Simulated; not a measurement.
# Scatterers in a linear Cu chain, part 2 of 6

Which defect blocks the current most, and in which spin?

DFT LDA, plane waves, PAW; relaxation of a chain's period (the session's first sound run).

So far. Step 2 (Relaxation of atoms and period): The cell's length comes to 2.215 Å with no moment.

### Step 3. The perfect wire

This step: DFT LDA, plane waves, PAW; channels and complex bands of a perfect chain.

At the relaxed period the Bloch states of the perfect chain are found at each energy: those that move forward count the open channels, and those that decay describe how a disturbance dies away inside the wire itself. An energy step of 0.035 eV is under the 0.039 eV that the program asks for its thermal average at 300 K.

Contents of input.yaml:

```yaml
crystal:
  lattice:
    - [7.5, 0.0, 0.0]
    - [0.0, 7.5, 0.0]
    - [0.0, 0.0, 2.2148083938]
  atoms:
    - { symbol: Cu, position: [0.5, 0.5, 0.0] }
kpoints:
  mp_grid: { grid: [1, 1, 37] }
scf:
  occupations: { method: fermi_dirac, width: 0.05 }
hamiltonian:
  xc: lda
output:
  transmission:
    e_range: [-2, 2]
    de: 0.035
    kmesh: [1, 1]
    reduced_basis: true
    leads: [[0, 0]]
```

The run is started by

```bash
dft run input.yaml --threads 4 --pin off --max-ram 8192MiB --backend cpu --events-out ev --progress --plain --runs-dir out
```

Numbers of over 12 decimals in the logs are rounded to 6 here.

Log:

```text
[...]
Crystal: 1 atoms, lattice volume = 124.583 Å³
Basis set: ecut = 420 eV, 2463 PW (Γ)
Bands: 14, of which v1, the nominal top of the filled ones, is band 10 counted from 1 (9 counted from 0)
Symmetry: 16 space group operations
[...]
k-points: 19 of 37
[...]
SCF iter   1: F=—  HF=-6553.120115 eV  |F-HF|=—  |Δ(HF+E_count)|=         —  Δρ=5.96e-3  dr2=1.94e-2  ethr=1.77e-3  ⟨swp⟩=5.3  Hψ=1531  notcnv=0
[...]
SCF iter   7: F=-6553.120402 eV  HF=-6553.120402 eV  |F-HF|=1.80e-8  |Δ(HF+E_count)|=   9.64e-8  Δρ=6.01e-6  dr2=2.95e-8  ethr=5.26e-10  ⟨swp⟩=2.5  Hψ=748  notcnv=0
SCF 1 converged in 7 iterations: F = -6553.120402 eV  dr2 = 2.95e-8
[...]
transmission: 3 of 18 steps passed
transmission: 6 of 18 steps passed
[...]
transmission: 18 of 18 steps passed
SCF converged after 7 iterations
Free energy (F): -6553.120402 eV
[...]
Internal energy: -6553.104899 eV  (E = F + TS)
E sigma→0 (E₀):  -6553.112650 eV
Entropy (-TS):   -0.015503 eV (-15.503 meV/atom)
Fermi energy:    -3.533698 eV
[...]
--- Band table (eV; the first three rows and the last of 19) ---
  k-point 0: bands = [... 6 lower, -4.5334, -4.5309, -3.6035, -3.6035, -0.4683, -0.4683, 1.4891, 2.7498]
  k-point 1: bands = [... 6 lower, -4.5301, -4.5277, -3.6268, -3.6268, -0.4327, -0.4327, 1.5105, 2.7715]
  k-point 2: bands = [... 6 lower, -4.5204, -4.5180, -3.6938, -3.6938, -0.3283, -0.3283, 1.5747, 2.8367]
  k-point 18: bands = [... 6 lower, -4.0815, -4.0810, -3.6692, 0.7344, 4.0894, 6.8711, 6.8711, 8.5888]
--- Transmission ---
  basis      : 497 plane waves across, 3 finite elements along
  points     : 1, standing for a mesh of 1 x 1
  filling    : by the input's occupations and mesh, since the crystals that have channels conduct as metals do. If one of these is a semiconductor, that mesh has misplaced its level
  energies   : 115 from -2.000000 to 1.990000 eV about the Fermi level, 0.035000 eV apart; the leads are filled to 0.000000 eV, and channels, transmission and decay are at -0.005000 eV
  crystal 0  : Cu1, at the sites [0, 0], period 2.2148 Å: whole cells are its period
    offset         : up to 0.0000 Å between an atom of the period and one for which it stands
    filled         : 42.5 meV over the level at which it is neutral
    channels       : 1.000000e0 a spin
    conductance    : 1.5593e14 S/m² at 300 K; may be off by some 0.0 % by where its bands' edges are placed, 36.7 % from the distance to neutral
```

The job ended after 6.8 s (4 threads of Arm Neoverse V2, shared host; peak memory 0.47 GiB).

The column dr2 measures how far the density is from self-consistency, as an energy; F and HF (Harris–Foulkes) agree once it is small.

Numbers from this step:

- energy at zero smearing: -6553.1127 eV
- channels at the energy nearest the Fermi level, one spin: 1
- conductance of the lead as this run defines it: 1.132 G₀
- band gap: 0 eV

Table of open channels of the lead, one spin by energy, zero at the Fermi level:

| energy (eV) | open channels of the lead, one spin |
| --- | --- |
| -2.000 | 3 |
| -1.790 | 3 |
| -1.615 | 3 |
| -1.405 | 3 |
| -1.195 | 4 |
| -0.985 | 6 |
| -0.810 | 6 |
| -0.600 | 6 |
| -0.390 | 4 |
| -0.215 | 4 |
| -0.005 | 1 |
| 0.205 | 1 |
| 0.415 | 1 |
| 0.590 | 1 |
| 0.800 | 1 |
| 1.010 | 1 |
| 1.185 | 1 |
| 1.395 | 1 |
| 1.605 | 1 |
| 1.815 | 1 |

The slowest values at each energy, most degenerate partners merged, listed up to 1.5 1/Å. The Im kz of the slowest decaying states by energy, zero at the Fermi level:

| energy (eV) | decay 1 (Å⁻¹) | decay 2 (Å⁻¹) | decay 3 (Å⁻¹) | decay 4 (Å⁻¹) |
| --- | --- | --- | --- | --- |
| -2.000 | 0.610 | 1.06 | 1.07 | 1.37 |
| -1.790 | 0.523 | 0.978 | 0.985 | 1.35 |
| -1.615 | 0.434 | 0.891 | 0.898 | 1.33 |
| -1.405 | 0.289 | 0.757 | 0.762 | 1.32 |
| -1.195 | 0.555 | 0.560 | 1.30 | 1.32 |
| -0.985 | 1.28 | 1.29 | 1.44 | - |
| -0.810 | 1.27 | 1.27 | 1.42 | - |
| -0.600 | 1.25 | 1.25 | 1.40 | - |
| -0.390 | 0.507 | 0.507 | 1.23 | 1.23 |
| -0.215 | 0.704 | 0.704 | 1.21 | 1.22 |
| -0.005 | 0.125 | 0.226 | 0.859 | 0.859 |
| 0.205 | 0.245 | 0.367 | 0.973 | 0.974 |
| 0.415 | 0.309 | 0.464 | 1.06 | 1.06 |
| 0.590 | 0.345 | 0.529 | 1.11 | 1.13 |
| 0.800 | 0.374 | 0.594 | 1.08 | 1.15 |
| 1.010 | 0.391 | 0.650 | 1.06 | 1.13 |
| 1.185 | 0.399 | 0.691 | 1.03 | 1.12 |
| 1.395 | 0.401 | 0.735 | 1.00 | 1.11 |
| 1.605 | 0.396 | 0.775 | 0.974 | 1.10 |
| 1.815 | 0.383 | 0.811 | 0.943 | 1.09 |

By hand: the program gives 1.5593 × 10^14 S/m² over the cell's cross-section of 56.25 Å² = 5.625 × 10^-19 m², so one cell conducts 8.771 × 10^-5 S. Divided by G0 = 2e²/h = 7.748 × 10^-5 S this is 1.13 G0, a resistance of 11.4 kΩ.

At the computed energy nearest the Fermi level there are 1 channel a spin, and the thermal average gives 1.13 G₀.

### Step 4. Relaxation of the scattering region, k-mesh 1×1×2, spin collinear

This step: DFT LDA, plane waves, PAW; relaxation of a junction in a chain, ends held.

System of this step: linear Cu chain, one Cu replaced by La. The cell holds 13 atoms: 12 Cu and 1 La. Its edges and angles: a = 7.500 Å, b = 7.500 Å, c = 30.143 Å, α = 90.0°, β = 90.0°, γ = 90.0°. Regions: held atoms, 7 atoms (7 Cu); free atoms, 6 atoms (5 Cu and 1 La). Vacuum lies along a and b. The structure's axis is c.

6 atoms at the defect are free to relax, while 7 stay where the perfect chain has them, so that the ends still repeat as a lead.

Contents of input.yaml:

```yaml
crystal:
  lattice:
    - [7.5, 0.0, 0.0]
    - [0.0, 7.5, 0.0]
    - [0.0, 0.0, 30.1425091194]
  atoms:
    - { symbol: Cu, position: [0.5, 0.5, 0.0] }
    - { symbol: Cu, position: [0.5, 0.5, 0.073477904] }
    - { symbol: Cu, position: [0.5, 0.5, 0.146955808] }
    - { symbol: Cu, position: [0.5, 0.5, 0.220433712] }
    - { symbol: Cu, position: [0.5, 0.5, 0.293911616] }
    - { symbol: Cu, position: [0.5, 0.5, 0.36738952] }
    - { symbol: La, position: [0.5, 0.5, 0.463261048], spin: 1.0 }
    - { symbol: Cu, position: [0.5, 0.5, 0.559132576] }
    - { symbol: Cu, position: [0.5, 0.5, 0.63261048] }
    - { symbol: Cu, position: [0.5, 0.5, 0.706088384] }
    - { symbol: Cu, position: [0.5, 0.5, 0.779566288] }
    - { symbol: Cu, position: [0.5, 0.5, 0.853044192] }
    - { symbol: Cu, position: [0.5, 0.5, 0.926522096] }
magnetization:
  spin_polarized: true
kpoints:
  mp_grid: { grid: [1, 1, 2] }
scf:
  occupations: { method: fermi_dirac, width: 0.05 }
hamiltonian:
  xc: lda
relax:
  constraints: [{ sites: [0, 1, 2, 3, 10, 11, 12] }]
  f_tol: 0.03
  max_steps: 40
```

Log:

```text
Warning: crystal.symmetry: narrowed to the stabiliser of the relax constraints — unitary ops 16 → 8; lowered at sites 3, 9 (the operations that carried what is held of a site onto what its image site leaves free; the constrained walk keeps no symmetry that its constraints do not admit)
[...]
Crystal: 13 atoms, lattice volume = 1695.516 Å³
Basis set: ecut = 420 eV, 33197 PW (Γ)
Bands: 144, of which v1, the nominal top of the filled ones, is band 120 counted from 1 (119 counted from 0)
Symmetry: 8 space group operations
k-points: 2
[...]
Starting moments: Σ|m| = 1 μB on 1 of 13 sites
[...]
SCF iter   1: F=—  HF=-84716.352937 eV  |F-HF|=—  |Δ(HF+E_count)|=         —  Δρ=2.53e-2 (↑2.53e-2 ↓2.43e-2)  dr2=2.92e1  dr2_m=6.61e-2  M=0.109 μB ∫|m|=0.429 μB  β_m=0.30  ethr=3.10e-3  ⟨swp⟩=7.5  Hψ=2559  notcnv=0  defer=4
[...]
SCF iter  68: F=-84711.601512 eV  HF=-84711.601513 eV  |F-HF|=2.63e-7  |Δ(HF+E_count)|=   1.30e-7  Δρ=3.45e-6 (↑3.45e-6 ↓1.72e-6)  dr2=4.19e-7  dr2_m=4.66e-8  M=0.730 μB ∫|m|=0.956 μB  ethr=9.28e-11  ⟨swp⟩=2.0  Hψ=1071  notcnv=0
SCF 1 converged in 68 iterations: F = -84711.601512 eV  dr2 = 4.19e-7
[...]
relax step   1: F+E_penalty+E_count = -84711.60151239 eV  Δ(F+E_penalty+E_count) = +0.000e0 eV  max|allowed force component| = 1.041e0 eV/Å  Δτ_max = 0.0000 Å  (68 SCF iters, dr2 threshold 2.25e-5 eV, accepted)
[...]
Starting moments: Σ|m| = 1 μB on 1 of 13 sites; this step starts from the density that it was given
[...]
SCF iter  11: F=-84711.765909 eV  HF=-84711.765917 eV  |F-HF|=7.72e-6  |Δ(HF+E_count)|=   1.57e-7  Δρ=8.83e-6 (↑8.83e-6 ↓6.44e-6)  dr2=8.69e-6  dr2_m=1.52e-7  M=0.714 μB ∫|m|=0.901 μB  ethr=1.76e-8  ⟨swp⟩=2.0  Hψ=1586  notcnv=0
SCF 2 converged in 11 iterations: F = -84711.765909 eV  dr2 = 8.69e-6
[...]
relax step   2: F+E_penalty+E_count = -84711.76590924 eV  Δ(F+E_penalty+E_count) = -1.644e-1 eV  max|allowed force component| = 6.183e-1 eV/Å  Δτ_max = 0.1189 Å  (11 SCF iters, dr2 threshold 6.78e-5 eV, accepted)
SCF iter   1: F=—  HF=-84711.860890 eV  |F-HF|=—  |Δ(HF+E_count)|=         —  Δρ=2.01e-3 (↑2.01e-3 ↓1.73e-3)  dr2=2.38e-1  dr2_m=1.61e-3  M=0.676 μB ∫|m|=0.875 μB  β_m=0.30  ethr=8.83e-4  ⟨swp⟩=4.2  Hψ=1381  notcnv=0  defer=22
[...]
SCF iter  11: F=-84711.833419 eV  HF=-84711.833423 eV  |F-HF|=4.57e-6  |Δ(HF+E_count)|=   2.17e-7  Δρ=5.83e-6 (↑5.19e-6 ↓5.83e-6)  dr2=5.35e-6  dr2_m=3.82e-8  M=0.706 μB ∫|m|=0.864 μB  ethr=7.66e-9  ⟨swp⟩=1.0  Hψ=1168  notcnv=0
SCF 3 converged in 11 iterations: F = -84711.833419 eV  dr2 = 5.35e-6
relax step   3: F+E_penalty+E_count = -84711.83341857 eV  Δ(F+E_penalty+E_count) = -6.751e-2 eV  max|allowed force component| = 2.554e-1 eV/Å  Δτ_max = 0.0898 Å  (11 SCF iters, dr2 threshold 2.39e-5 eV, accepted)
[...]
relax step   4: F+E_penalty+E_count = -84711.84735621 eV  Δ(F+E_penalty+E_count) = -1.394e-2 eV  max|allowed force component| = 3.448e-2 eV/Å  Δτ_max = 0.0736 Å  (11 SCF iters, dr2 threshold 1.11e-5 eV, accepted)
SCF iter   1: F=—  HF=-84711.848131 eV  |F-HF|=—  |Δ(HF+E_count)|=         —  Δρ=1.37e-4 (↑1.37e-4 ↓1.28e-4)  dr2=1.21e-3  dr2_m=3.60e-6  M=0.706 μB ∫|m|=0.844 μB  β_m=0.65  ethr=5.50e-6  ⟨swp⟩=2.0  Hψ=1046  notcnv=0  defer=22
[...]
SCF iter  15: F=-84711.847526 eV  HF=-84711.847526 eV  |F-HF|=4.25e-9  |Δ(HF+E_count)|=   1.67e-9  Δρ=2.86e-7 (↑2.64e-7 ↓2.86e-7)  dr2=5.30e-9  dr2_m=1.46e-10  M=0.702 μB ∫|m|=0.840 μB  ethr=1.98e-11  ⟨swp⟩=2.0  Hψ=1399  notcnv=0
SCF 5 converged in 15 iterations: F = -84711.847526 eV  dr2 = 5.30e-9
relax step   5: F+E_penalty+E_count = -84711.84752593 eV  Δ(F+E_penalty+E_count) = -1.697e-4 eV  max|allowed force component| = 2.745e-3 eV/Å  Δτ_max = 0.0071 Å  (15 SCF iters, accepted)
SCF converged after 15 iterations
Magnetization: 0.7020 μB (119.8510 up, 119.1490 down)
Absolute magnetization: 0.8565 μB (∫|ρ↑−ρ↓|, with the PAW one-centre terms)
[...]
Per-site moments (μB) at R_I (Å): [(-0.00449029, 0.913608), (-0.00381115, 0.913608), (-0.00338794, 0.913608), (-0.00502892, 0.913608), (-0.00835359, 0.949937), (0.00417424, 0.951723), (0.136743, 1.097926), (0.0042237, 0.951539), (-0.00849546, 0.947588), (-0.00513749, 0.947588), (-0.00321043, 0.913608), (-0.00372399, 0.913608), (-0.00449688, 0.913608)]
Free energy (F): -84711.847526 eV
[...]
Internal energy: -84711.684686 eV  (E = F + TS)
E sigma→0 (E₀):  -84711.766106 eV
Entropy (-TS):   -0.162840 eV (-12.526 meV/atom)
Fermi energy:    -2.874196 eV
[...]
--- Forces (eV/Å), atoms counted from 1 ---
  atom   1  Cu     0.00000000     0.00000000    -0.03118641
  atom   2  Cu    -0.00000000     0.00000000     0.02319154
  atom   3  Cu    -0.00000000     0.00000000    -0.05002230
  atom   4  Cu    -0.00000000     0.00000000     0.54752632
  atom   5  Cu     0.00000000     0.00000000     0.00009465
  atom   6  Cu     0.00000000     0.00000000     0.00073706
  atom   7  La     0.00000000     0.00000000     0.00182671
  atom   8  Cu     0.00000000     0.00000000    -0.00274481
  atom   9  Cu    -0.00000000     0.00000000     0.00002799
  atom  10  Cu    -0.00000000     0.00000000    -0.00007902
  atom  11  Cu     0.00000000     0.00000000    -0.47689352
  atom  12  Cu     0.00000000     0.00000000    -0.04590718
  atom  13  Cu     0.00000000     0.00000000     0.03341939
  max |Σ_I F_I| component: 9.58e-6 eV/Å
--- Relaxed structure (5 steps of the walk, 5 accepted, 0 SCFs on fresh bases) ---
  F+E_penalty+E_count = -84711.84752593 eV   max|allowed force component| = 2.745e-3 eV/Å
  atoms:
    - { symbol: Cu, position: [0.5, 0.5, 0.0] }
    - { symbol: Cu, position: [0.5, 0.5, 0.073477904] }
    - { symbol: Cu, position: [0.5, 0.5, 0.146955808] }
    - { symbol: Cu, position: [0.5, 0.5, 0.220433712] }
    - { symbol: Cu, position: [0.5, 0.5, 0.296833] }
    - { symbol: Cu, position: [0.5, 0.5, 0.373377] }
    - { symbol: La, position: [0.5, 0.5, 0.461706] }
    - { symbol: Cu, position: [0.5, 0.5, 0.550007] }
    - { symbol: Cu, position: [0.5, 0.5, 0.626536] }
    - { symbol: Cu, position: [0.5, 0.5, 0.702747] }
    - { symbol: Cu, position: [0.5, 0.5, 0.779566288] }
    - { symbol: Cu, position: [0.5, 0.5, 0.853044192] }
    - { symbol: Cu, position: [0.5, 0.5, 0.926522096] }
```

The job ended after 3.1 min (4 threads; peak memory 3.7 GiB; 12 min of CPU time).

Relaxation path:

| step | energy less that of the first step (eV) | largest force component (eV/Å) |
| --- | --- | --- |
| 1 | 0.0000 | 1.0413 |
| 2 | -0.1644 | 0.6183 |
| 3 | -0.2319 | 0.2554 |
| 4 | -0.2458 | 0.0345 |
| 5 | -0.2460 | 0.0027 |

The atoms that moved most (Å):

| atom | dx | dy | dz | length |
| --- | --- | --- | --- | --- |
| Cu8 | 0.000 | 0.000 | -0.275 | 0.275 |
| Cu9 | 0.000 | 0.000 | -0.183 | 0.183 |
| Cu6 | 0.000 | 0.000 | 0.180 | 0.180 |
| Cu10 | 0.000 | 0.000 | -0.101 | 0.101 |
| Cu5 | 0.000 | 0.000 | 0.088 | 0.088 |
| La7 | 0.000 | 0.000 | -0.047 | 0.047 |

Numbers from this step:

* energy at zero smearing: -84711.7661 eV
* total moment: 0.7020 μB
* absolute moment: 0.8565 μB

Site moment by atom:

| atom | site moment (μB) |
| --- | --- |
| Cu1 | -0.004 |
| Cu2 | -0.004 |
| Cu3 | -0.003 |
| Cu4 | -0.005 |
| Cu5 | -0.008 |
| Cu6 | 0.004 |
| La7 | 0.137 |
| Cu8 | 0.004 |
| Cu9 | -0.008 |
| Cu10 | -0.005 |
| Cu11 | -0.003 |
| Cu12 | -0.004 |
| Cu13 | -0.004 |

The largest force component on a free atom ends at 0.003 eV/Å, under the limit of 0.03. La ends nearest to Cu at 2.66 Å and Cu at 2.66 Å; its sphere holds +0.14 μB.

[end of part 2 of 6]

[Logs are printed without paths, hosts, clocks, repeated set-up lines and the standing remarks that a program may print on its own settings, such as how far it seeks lower states.]

[Hosts, paths, dates, database ids (printed as entryN), source tags and the programs' standing remarks are cut or masked in the printed files.]
